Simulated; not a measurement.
# What SiSn2 (model cell, started as antifluorite) distorts into, part 2 of 3

Wanted: the energy along a soft mode of SiSn2 (model cell, started as antifluorite) and the structure at the end.

DFT PBE, scalar-relativistic, plane waves, PAW.

So far, highest frequency on the path or at a solved wavevector (cm⁻¹): step 2 (phonons on a q mesh) 178. Also lowest frequency on the path (cm⁻¹): step 2 -17.4.

The structure was built from a prototype and need not be the compound's stable phase.

### Step 4. The mode frozen in, largest atomic shift 0.14 Å

The atoms are moved along the unstable eigenvector, the largest shift by 0.14 Å, with the cell fixed.

The input, input.yaml:

```yaml
crystal:
  lattice:
    - [0.0, -3.4108900824, -3.4108900824]
    - [0.0, 3.4108900824, -3.4108900824]
    - [13.6435603297, 0.0, 0.0]
  atoms:
    - { symbol: Si, position: [0.5, 0.5, 0.25] }
    - { symbol: Si, position: [0.5, 0.5, 0.75] }
    - { symbol: Si, position: [-0.0205225024, 0.0205225024, 0.0] }
    - { symbol: Si, position: [0.0205225024, -0.0205225024, 0.5] }
    - { symbol: Sn, position: [-0.0057700809, 0.5151291044, 0.875] }
    - { symbol: Sn, position: [0.0057700809, 0.4848708956, 0.375] }
    - { symbol: Sn, position: [0.5151291044, -0.0057700809, 0.625] }
    - { symbol: Sn, position: [0.4848708956, 0.0057700809, 0.125] }
    - { symbol: Sn, position: [-0.0057700809, 0.5151291044, 0.125] }
    - { symbol: Sn, position: [0.0057700809, 0.4848708956, 0.625] }
    - { symbol: Sn, position: [0.4848708956, 0.0057700809, 0.875] }
    - { symbol: Sn, position: [0.5151291044, -0.0057700809, 0.375] }
kpoints:
  mp_grid: { grid: [8, 8, 4] }
hamiltonian:
  xc: pbe
scf:
  occupations: { method: methfessel_paxton, width: 0.2 }
output:
  forces: true
  stress: true
  eigenvalues: true
```

Launch:

```bash
> dft run input.yaml --threads 4 --pin off --max-ram 7168MiB --backend cpu --events-out ev --progress --plain --runs-dir out
```

Numbers of over 12 decimals in the logs are rounded to 6 here.

Output:

```text
[...]
Crystal: 12 atoms, lattice volume = 317.463 Å³
Basis set: ecut = 420 eV, 6089 PW (Γ), exchange–correlation on 72×72×192 points (8 copies of the dense FFT grid, shifted against one another)
Bands: 77, of which v1, the nominal top of the filled ones, is band 64 counted from 1 (63 counted from 0)
Symmetry: 8 space group operations
[...]
k-points: 63 of 256
[...]
k-point 0: bands = [... 60 lower, 7.7347, 7.7410, 7.8507, 7.8562, 7.8594, 8.6670, 8.6958, 10.4349, ... 9 higher]
  k-point 1: bands = [... 60 lower, 7.7118, 8.0790, 8.1335, 8.2581, 8.4289, 8.4517, 8.9185, 9.7743, ... 9 higher]
  k-point 2: bands = [... 60 lower, 7.9223, 7.9223, 8.6129, 8.6129, 8.8823, 8.8823, 9.1147, 9.1147, ... 9 higher]
  k-point 62: bands = [... 60 lower, 8.3886, 8.3886, 8.3948, 8.3948, 10.5761, 10.5761, 10.5873, 10.5873, ... 9 higher]
[key lines of the parts left out:]
SCF converged after 6 iterations
Free energy (F): -50733.297276 eV
Fermi energy:    8.899740 eV
P = ⅓ Tr σ = -0.0673 GPa (-0.673 kbar)
```

The job ended after 17 s (4 threads of Arm Neoverse V2, shared host; peak memory 1.5 GiB).

This step gave:

```yaml
pressure: -0.06735 GPa
energy_from_the_undistorted_cell: -0.059 meV/atom
```

The energy, extrapolated to zero smearing, is -0.06 meV/atom against the undistorted cell.

The run ends at a pressure of -0.07 GPa, with forces up to 0.0057 eV/Å.

### Step 5. Energy along the mode, all amplitudes (two of the runs are shown above)

An imaginary frequency means negative curvature, so the energy should fall and then rise again as anharmonic terms take over.

Numbers from this step:

- depth at the lowest point sampled: 0.059 meV/atom
- largest atomic shift at that point: 0.14 Å

Table of energy from the parent by largest atomic shift:

| largest atomic shift (Å) | energy from the parent (meV/atom) |
| --- | --- |
| 0.000 | 0 |
| 0.040 | -0.007 |
| 0.080 | -0.026 |
| 0.140 | -0.059 |
| 0.220 | -0.038 |
| 0.320 | 0.33 |
| 0.450 | 2.02 |
| 0.600 | 6.64 |

Displacement at unit largest shift by atom:

| atom | x (Å) | y (Å) | z (Å) | size |
| --- | --- | --- | --- | --- |
| Si1 | 0.00 | 0.00 | 0.00 | 0.00 |
| Si2 | 0.00 | 0.00 | 0.00 | 0.00 |
| Si3 | 0.00 | 1.00 | 0.00 | 1.00 |
| Si4 | 0.00 | -1.00 | 0.00 | 1.00 |
| Sn5 | 0.00 | 0.51 | -0.23 | 0.56 |
| Sn6 | 0.00 | -0.51 | 0.23 | 0.56 |
| Sn7 | 0.00 | -0.51 | -0.23 | 0.56 |
| Sn8 | 0.00 | 0.51 | 0.23 | 0.56 |
| Sn9 | 0.00 | 0.51 | -0.23 | 0.56 |
| Sn10 | 0.00 | -0.51 | 0.23 | 0.56 |
| Sn11 | 0.00 | 0.51 | 0.23 | 0.56 |
| Sn12 | 0.00 | -0.51 | -0.23 | 0.56 |

The lowest of the steps tried is at 0.14 Å, 0.059 meV/atom below the parent; the bottom of the well need not coincide with a step.

### Step 6. Relaxing from the distorted cell

Starting from the lowest point found, all atoms and the cell are let go, so that strain and other modes of the same symmetry can join in.

Edit input.yaml of step 4 so:

```diff
@@ -28 +28,10 @@
   eigenvalues: true
+  write_density: true
+  write_potential: true
+  elf: true
+  volumetric_format: npy
+relax:
+  adjacent_minimum: "off"
+  f_tol: 0.002
+  max_steps: 120
+  cell: { stress_tol: 0.03 }
```

Output:

```text
[...]
Crystal: 12 atoms, lattice volume = 317.463 Å³
Basis set: ecut = 420 eV, 6089 PW (Γ), exchange–correlation on 72×72×192 points (8 copies of the dense FFT grid, shifted against one another)
Bands: 77, of which v1, the nominal top of the filled ones, is band 64 counted from 1 (63 counted from 0)
Symmetry: 8 space group operations
[...]
k-points: 63 of 256
[...]
SCF iter   1: F=—  HF=-50733.301401 eV  |F-HF|=—  |Δ(HF+E_count)|=         —  Δρ=1.45e-3  dr2=6.61e-3  ethr=1.77e-3  ⟨swp⟩=6.1  Hψ=18330  notcnv=0
[...]
SCF iter   6: F=-50733.297276 eV  HF=-50733.297277 eV  |F-HF|=4.73e-8  |Δ(HF+E_count)|=   8.54e-7  S|Δr|=    0.00e0  Δρ=3.96e-6  dr2=5.08e-8  ethr=7.81e-11  ⟨swp⟩=13.7  Hψ=40364  notcnv=0
SCF 1 converged in 6 iterations: F = -50733.297276 eV  dr2 = 5.08e-8
[...]
relax step   1: F+E_penalty+E_count = -50733.29727650 eV  Δ(F+E_penalty+E_count) = +0.000e0 eV  max|allowed force component| = 4.924e-3 eV/Å  Δτ_max = 0.0000 Å  P = -0.067 GPa  Ω = 317.463 Å³  (6 SCF iters, dr2 threshold 1.00e-7 eV, accepted)
Crystal: 12 atoms, lattice volume = 316.822 Å³
Basis set: ecut = 420 eV, 6137 PW (Γ), exchange–correlation on 72×72×192 points (8 copies of the dense FFT grid, shifted against one another)
[...]
SCF iter   5: F=-50733.300781 eV  HF=-50733.300781 eV  |F-HF|=2.47e-10  |Δ(HF+E_count)|=   4.13e-8  S|Δr|=    0.00e0  Δρ=9.46e-7  dr2=2.30e-9  ethr=1.17e-10  ⟨swp⟩=13.1  Hψ=33804  notcnv=0
SCF 2 converged in 5 iterations: F = -50733.300781 eV  dr2 = 2.30e-9
[...]
relax step   2: F+E_penalty+E_count = -50733.30078074 eV  Δ(F+E_penalty+E_count) = -3.504e-3 eV  max|allowed force component| = 1.745e-3 eV/Å  Δτ_max = 0.0016 Å  P = +0.030 GPa  Ω = 316.822 Å³  energy of the carried Pulay correction = +1.162e-4 eV  (5 SCF iters, dr2 threshold 1.50e-7 eV, accepted)
Crystal: 12 atoms, lattice volume = 317.118 Å³
Basis set: ecut = 420 eV, 6145 PW (Γ), exchange–correlation on 72×72×192 points (8 copies of the dense FFT grid, shifted against one another)
[...]
SCF iter   4: F=-50733.300977 eV  HF=-50733.300977 eV  |F-HF|=1.18e-8  |Δ(HF+E_count)|=   1.46e-7  S|Δr|=    0.00e0  Δρ=2.01e-6  dr2=1.87e-8  ethr=1.87e-11  ⟨swp⟩=10.9  Hψ=37279  notcnv=0
SCF 3 converged in 4 iterations: F = -50733.300977 eV  dr2 = 1.87e-8
relax step   3: F+E_penalty+E_count = -50733.30097725 eV  Δ(F+E_penalty+E_count) = -1.965e-4 eV  max|allowed force component| = 2.976e-3 eV/Å  Δτ_max = 0.0024 Å  P = -0.010 GPa  Ω = 317.118 Å³  energy of the carried Pulay correction = +6.251e-5 eV  (4 SCF iters, dr2 threshold 2.40e-8 eV, accepted)
[... from here on, the SCF cycles and remarks between the steps are left out ...]
relax step   4: F+E_penalty+E_count = -50733.30101676 eV  Δ(F+E_penalty+E_count) = -3.951e-5 eV  max|allowed force component| = 3.527e-3 eV/Å  Δτ_max = 0.0030 Å  P = +0.001 GPa  Ω = 317.052 Å³  energy of the carried Pulay correction = +7.460e-5 eV  (6 SCF iters, dr2 threshold 5.54e-10 eV, accepted)
relax step   5: F+E_penalty+E_count = -50733.30117391 eV  Δ(F+E_penalty+E_count) = -1.571e-4 eV  max|allowed force component| = 4.622e-3 eV/Å  Δτ_max = 0.0222 Å  P = +0.026 GPa  Ω = 316.896 Å³  energy of the carried Pulay correction = +1.029e-4 eV  (7 SCF iters, dr2 threshold 7.77e-10 eV, accepted)
relax step   6: F+E_penalty+E_count = -50733.30130603 eV  Δ(F+E_penalty+E_count) = -1.321e-4 eV  max|allowed force component| = 2.969e-3 eV/Å  Δτ_max = 0.0310 Å  P = +0.030 GPa  Ω = 316.883 Å³  energy of the carried Pulay correction = +1.051e-4 eV  (7 SCF iters, dr2 threshold 4.13e-9 eV, accepted)
relax step   7: F+E_penalty+E_count = -50733.30140881 eV  Δ(F+E_penalty+E_count) = -1.028e-4 eV  max|allowed force component| = 4.128e-3 eV/Å  Δτ_max = 0.0417 Å  P = +0.012 GPa  Ω = 317.017 Å³  energy of the carried Pulay correction = +8.090e-5 eV  (7 SCF iters, dr2 threshold 7.14e-9 eV, accepted)
relax step   8: F+E_penalty+E_count = -50733.30093127 eV  Δ(F+E_penalty+E_count) = +4.775e-4 eV  max|allowed force component| = 1.845e-2 eV/Å  Δτ_max = 0.0629 Å  P = +0.011 GPa  Ω = 317.026 Å³  energy of the carried Pulay correction = +7.926e-5 eV  (7 SCF iters, dr2 threshold 1.07e-9 eV, rejected (line search))
relax step   9: F+E_penalty+E_count = -50733.30141170 eV  Δ(F+E_penalty+E_count) = -2.889e-6 eV  max|allowed force component| = 7.602e-3 eV/Å  Δτ_max = 0.0303 Å  P = +0.006 GPa  Ω = 317.044 Å³  energy of the carried Pulay correction = +7.597e-5 eV  (8 SCF iters, accepted)
relax step  10: F+E_penalty+E_count = -50733.30128798 eV  Δ(F+E_penalty+E_count) = +1.237e-4 eV  max|allowed force component| = 9.655e-3 eV/Å  Δτ_max = 0.0373 Å  P = -0.012 GPa  Ω = 317.166 Å³  energy of the carried Pulay correction = +5.389e-5 eV  (7 SCF iters, dr2 threshold 3.61e-9 eV, rejected (line search))
relax step  11: F+E_penalty+E_count = -50733.30136720 eV  Δ(F+E_penalty+E_count) = +4.451e-5 eV  max|allowed force component| = 5.064e-3 eV/Å  Δτ_max = 0.0158 Å  P = -0.005 GPa  Ω = 317.124 Å³  energy of the carried Pulay correction = +6.144e-5 eV  (8 SCF iters, rejected (line search))
relax step  12: F+E_penalty+E_count = -50733.30142570 eV  Δ(F+E_penalty+E_count) = -1.400e-5 eV  max|allowed force component| = 4.021e-3 eV/Å  Δτ_max = 0.0077 Å  P = -0.001 GPa  Ω = 317.100 Å³  energy of the carried Pulay correction = +6.589e-5 eV  (7 SCF iters, accepted)
relax step  13: F+E_penalty+E_count = -50733.30144845 eV  Δ(F+E_penalty+E_count) = -2.274e-5 eV  max|allowed force component| = 3.919e-5 eV/Å  Δτ_max = 0.0011 Å  P = -0.000 GPa  Ω = 317.091 Å³  energy of the carried Pulay correction = +6.746e-5 eV  (5 SCF iters, dr2 threshold 1.01e-9 eV, accepted)
[...]
SCF iter   5: F=-50733.301390 eV  HF=-50733.301390 eV  |F-HF|=0.00e0  |Δ(HF+E_count)|=  1.02e-10  S|Δr|=    0.00e0  Δρ=7.49e-8  dr2=2.85e-11  ethr=1.00e-12  ⟨swp⟩=7.4  Hψ=26981  notcnv=0
SCF 14 converged in 5 iterations: F = -50733.301390 eV  dr2 = 2.85e-11
relax step  14: F+E_penalty+E_count = -50733.30138987 eV  Δ(F+E_penalty+E_count) = +5.857e-5 eV  max|allowed force component| = 3.866e-5 eV/Å  Δτ_max = 0.0000 Å  P = -0.000 GPa  Ω = 317.091 Å³  stress off target by 1.04e-3 GPa  SCF on the basis re-selected at this cell (its energy is not comparable with the rows above)  (5 SCF iters)
basis re-selected at this cell: Δ(F+E_penalty+E_count) = +5.857e-5 eV, ΔP = -0.000 GPa vs the last step (what re-selecting the basis moved, of the pressure what is left beyond the Pulay correction that the steps carried, after the strain that the cell walked since its last selection, with what the two solves' SCF thresholds leave and, on support functions, any second-order correction that the steps lacked; it is no m [...]
SCF converged after 5 iterations
[...]
Free energy (F): -50733.301390 eV
[...]
Internal energy: -50733.320832 eV  (E = F + TS)
E sigma→0 (E₀):  -50733.306251 eV
Entropy (-TS):   0.019443 eV (1.620 meV/atom)
Fermi energy:    8.908240 eV
[...]
--- Forces (eV/Å), atoms counted from 1 ---
  atom   1  Si     0.00000000    -0.00000000     0.00000000
  atom   2  Si    -0.00000000    -0.00000000     0.00000000
  atom   3  Si     0.00000000     0.00001243     0.00000000
  atom   4  Si     0.00000000    -0.00001243     0.00000000
  atom   5  Sn    -0.00003866    -0.00000690     0.00002115
  atom   6  Sn    -0.00003866     0.00000690    -0.00002115
  atom   7  Sn     0.00003866     0.00000690     0.00002115
  atom   8  Sn     0.00003866    -0.00000690    -0.00002115
  atom   9  Sn     0.00003866    -0.00000690     0.00002115
  atom  10  Sn     0.00003866     0.00000690    -0.00002115
  atom  11  Sn    -0.00003866    -0.00000690    -0.00002115
  atom  12  Sn    -0.00003866     0.00000690     0.00002115
  max |Σ_I F_I| component: 0.00e0 eV/Å
--- Stress (GPa, compression-positive) ---
        0.000316       0.000000       0.000000
        0.000000       0.000122       0.000000
        0.000000       0.000000      -0.001045
  P = ⅓ Tr σ = -0.0002 GPa (-0.002 kbar)
--- Band table (eV; the first three rows and the last of 63) ---
  k-point 0: bands = [... 60 lower, 7.7265, 7.7945, 7.8270, 7.8974, 7.8976, 8.7007, 8.7008, 10.4853, ... 9 higher]
  k-point 1: bands = [... 60 lower, 7.7935, 8.0904, 8.1529, 8.3146, 8.4592, 8.4595, 8.8998, 9.8023, ... 9 higher]
  k-point 2: bands = [... 60 lower, 7.9931, 7.9931, 8.6009, 8.6009, 8.9283, 8.9283, 9.1250, 9.1250, ... 9 higher]
  k-point 62: bands = [... 60 lower, 8.3498, 8.3498, 8.3500, 8.3500, 10.4820, 10.4820, 10.4822, 10.4822, ... 9 higher]
--- Relaxed structure (13 steps of the walk, 10 accepted, 1 SCFs on fresh bases) ---
  F+E_penalty+E_count = -50733.30138987 eV   max|allowed force component| = 3.866e-5 eV/Å   (the final SCF, on the basis selected at the relaxed cell)
  cell:  # Å, volume = 317.0910 Å³
    - [0.0, -3.393391, -3.393498]
    - [0.0, 3.393391, -3.393498]
    - [13.768047, 0.0, 0.0]
  atoms:
    - { symbol: Si, position: [0.500000, 0.500000, 0.250000] }
    - { symbol: Si, position: [0.500000, 0.500000, 0.750000] }
    - { symbol: Si, position: [-0.000163659, 0.000163659, 0] }
    - { symbol: Si, position: [0.000163659, -0.000163659, 0.500000] }
    - { symbol: Sn, position: [-4.5597815100717476e-5, 0.500122, 0.875001] }
    - { symbol: Sn, position: [4.55978151008285e-5, 0.499878, 0.375001] }
    - { symbol: Sn, position: [0.500122, -4.5597815100717476e-5, 0.624999] }
    - { symbol: Sn, position: [0.499878, 4.55978151008285e-5, 0.124999] }
    - { symbol: Sn, position: [-4.5597815100717476e-5, 0.500122, 0.124999] }
    - { symbol: Sn, position: [4.55978151008285e-5, 0.499878, 0.624999] }
    - { symbol: Sn, position: [0.499878, 4.55978151008285e-5, 0.875001] }
    - { symbol: Sn, position: [0.500122, -4.5597815100717476e-5, 0.375001] }
```

The job ended after 5.6 min (4 threads; peak memory 1.6 GiB).

Relaxation path:

| step | energy less that of the first step (eV) | largest force component (eV/Å) | pressure (GPa) | volume (Å³) |
| --- | --- | --- | --- | --- |
| 1 | 0.0000 | 0.0049 | -0.07 | 317.46 |
| 2 | -0.0035 | 0.0017 | 0.03 | 316.82 |
| 3 | -0.0037 | 0.0030 | -0.01 | 317.12 |
| 4 | -0.0037 | 0.0035 | 0.00 | 317.05 |
| 5 | -0.0039 | 0.0046 | 0.03 | 316.90 |
| 6 | -0.0040 | 0.0030 | 0.03 | 316.88 |
| 7 | -0.0041 | 0.0041 | 0.01 | 317.02 |
| 8 | -0.0037 | 0.0185 | 0.01 | 317.03 |
| 9 | -0.0041 | 0.0076 | 0.01 | 317.04 |
| 10 | -0.0040 | 0.0097 | -0.01 | 317.17 |
| 11 | -0.0041 | 0.0051 | -0.01 | 317.12 |
| 12 | -0.0042 | 0.0040 | 0.00 | 317.10 |
| 13 | -0.0042 | 0.0000 | 0.00 | 317.09 |
| 14* | -0.0041 | 0.0000 | 0.00 | 317.09 |

Relaxation steps marked * repeat the geometry before them on a plane-wave basis chosen anew for their cell, so energy and pressure can jump there. Relaxation steps 8, 10, 11 were tried and not accepted.

The run keeps the 8 symmetry operations that it works with, so distortions that break them were not tested.

| cell as run | before | after | change |
| --- | --- | --- | --- |
| a (Å) | 4.824 | 4.799 | -0.5 % |
| b (Å) | 4.824 | 4.799 | -0.5 % |
| c (Å) | 13.644 | 13.768 | +0.9 % |
| volume (Å³/atom) | 26.46 | 26.42 | -0.1 % |

The atoms that moved most (Å, as changes of fractional coordinates times the final cell):

| atom | dx | dy | dz | length |
| --- | --- | --- | --- | --- |
| Si4 | 0.000 | 0.138 | 0.000 | 0.138 |
| Si3 | 0.000 | -0.138 | 0.000 | 0.138 |
| Sn8 | 0.000 | -0.070 | -0.031 | 0.077 |
| Sn6 | 0.000 | 0.070 | -0.031 | 0.077 |
| Sn11 | 0.000 | -0.070 | -0.031 | 0.077 |
| Sn10 | 0.000 | 0.070 | -0.031 | 0.077 |
| Sn5 | 0.000 | -0.070 | 0.031 | 0.077 |
| Sn7 | 0.000 | 0.070 | 0.031 | 0.077 |

The relaxed structure:

```xyz
12
Lattice="0.0000 -3.3934 -3.3935 0.0000 3.3934 -3.3935 13.7680 0.0000 0.0000" Properties=species:S:1:pos:R:3 pbc="T T T"
Si    3.4420    0.0000   -3.3935
Si   10.3260    0.0000   -3.3935
Si    0.0000    0.0011    0.0000
Si    6.8840   -0.0011    0.0000
Sn   12.0471    1.6973   -1.6970
Sn    5.1630    1.6961   -1.6965
Sn    8.6050   -1.6973   -1.6970
Sn    1.7210   -1.6961   -1.6965
Sn    1.7210    1.6973   -1.6970
Sn    8.6050    1.6961   -1.6965
Sn   12.0471   -1.6961   -1.6965
Sn    5.1630   -1.6973   -1.6970
```

Numbers from this step:

| Quantity | Value |
| --- | --- |
| pressure | -2.02e-4 GPa |
| volume per atom | 26.42 Å³ |

ELF in the ac plane at fractional y = 0.000, with atoms of Si and Sn within 0.2 Å of it. It is the smooth field of the valence electrons, not physical close to the nuclei.

Ten even steps from '0' (0.01) to '9' (0.75), each cell a mean:
```
78986444457997
89864433345789
44444200134444
11244310144321
00134444444210
00012334332100
00013344432100
00244433444310
12344200134421
65554310134556
89975444446899
77996444447986
78986444457997
89864433345789
44444200134444
11244310144421
00134444444210
00012334332100
00013344432100
00244433344310
12344200134421
65554310134555
89975444446899
77996444447986
```
Columns run along a (4.8 Å), rows up along c (13.8 Å). Atoms in or near the plane, at fractional coordinates: Si at (0.00, 0.00), Si at (0.00, 0.50), Sn at (0.50, 0.62), Sn at (0.50, 0.12), Sn at (0.50, 0.88), Sn at (0.50, 0.38).

Valence density in the ac plane at fractional y = 0.000, with atoms of Si and Sn within 0.2 Å of it. It is the smooth field of the valence electrons, not physical close to the nuclei.

Values in e/Å³, 24 rows by 14 columns, each cell a mean:
```
 0  0  0  0  0  0  0  0  0  0  0  0  0  0
 0  0  0  0  0  1  2  2  1  0  0  0  0  0
 0  0  0  0  1  3  9 12  6  2  0  0  0  0
 0  0  0  0  1  2  6  8  4  1  0  0  0  0
 0  0  0  0  0  0  1  1  1  0  0  0  0  0
 0  0  0  0  0  0  0  0  0  0  0  0  0  0
 0  0  0  0  0  0  0  0  0  0  0  0  0  0
 0  0  0  0  0  1  1  2  1  0  0  0  0  0
 0  0  0  0  1  3  9 12  6  2  0  0  0  0
 0  0  0  0  1  2  6  8  4  1  0  0  0  0
 0  0  0  0  0  0  1  1  1  0  0  0  0  0
 0  0  0  0  0  0  0  0  0  0  0  0  0  0
 0  0  0  0  0  0  0  0  0  0  0  0  0  0
 0  0  0  0  0  1  2  2  1  1  0  0  0  0
 0  0  0  0  1  3  9 12  6  2  0  0  0  0
 0  0  0  0  1  2  6  8  4  1  0  0  0  0
 0  0  0  0  0  0  1  1  1  0  0  0  0  0
 0  0  0  0  0  0  0  0  0  0  0  0  0  0
 0  0  0  0  0  0  0  0  0  0  0  0  0  0
 0  0  0  0  0  1  2  2  1  0  0  0  0  0
 0  0  0  0  1  3  9 12  6  2  0  0  0  0
 0  0  0  0  1  2  6  8  4  1  0  0  0  0
 0  0  0  0  0  0  1  1  1  0  0  0  0  0
 0  0  0  0  0  0  0  0  0  0  0  0  0  0
```
Columns run along a (4.8 Å), rows up along c (13.8 Å). Atoms in or near the plane, at fractional coordinates: Si at (0.00, 0.00), Si at (0.00, 0.50), Sn at (0.50, 0.62), Sn at (0.50, 0.12), Sn at (0.50, 0.88), Sn at (0.50, 0.38).

Electrostatic potential energy in the ac plane at fractional y = 0.000, with atoms of Si and Sn within 0.2 Å of it. With pseudopotentials it is smooth inside the atoms' cores, unlike the true potential.

Ten even steps from '_' (-36 eV) to '@' (30 eV), each cell a mean:
```
__..==****************++::__
++++****++========++******++
********==++@@@@##==++******
######**====##%%**==++**####
######****++====++++**######
##########**********########
########************########
######**++========++****####
####****==++@@@@%%==++**####
********====##%%**==++******
--==++****++====++++****++--
____--****************++..__
__..==****************++::__
==++****++========++******++
********==++@@@@##==++******
######**====##%%**==++**####
######****++======++**######
##########**********########
########************########
######**++====++==++****####
####****==++@@@@##==++**####
********====##%%**==++******
--==++****++======++****++--
____--****************++..__
```
Columns run along a (4.8 Å; values clipped at the 3rd and 97th percentile), rows up along c (13.8 Å). Atoms in or near the plane, at fractional coordinates: Si at (0.00, 0.00), Si at (0.00, 0.50), Sn at (0.50, 0.62), Sn at (0.50, 0.12), Sn at (0.50, 0.88), Sn at (0.50, 0.38).

The distorted start has space group Cmcm; the relaxation ends in I4/mmm.

[end of part 2 of 3]

[Logs are printed without paths, hosts, clocks, repeated set-up lines and the standing remarks that a program may print on its own settings, such as how far it seeks lower states.]

[Hosts, paths, dates, database ids (printed as entryN), source tags and the programs' standing remarks are cut or masked in the printed files.]
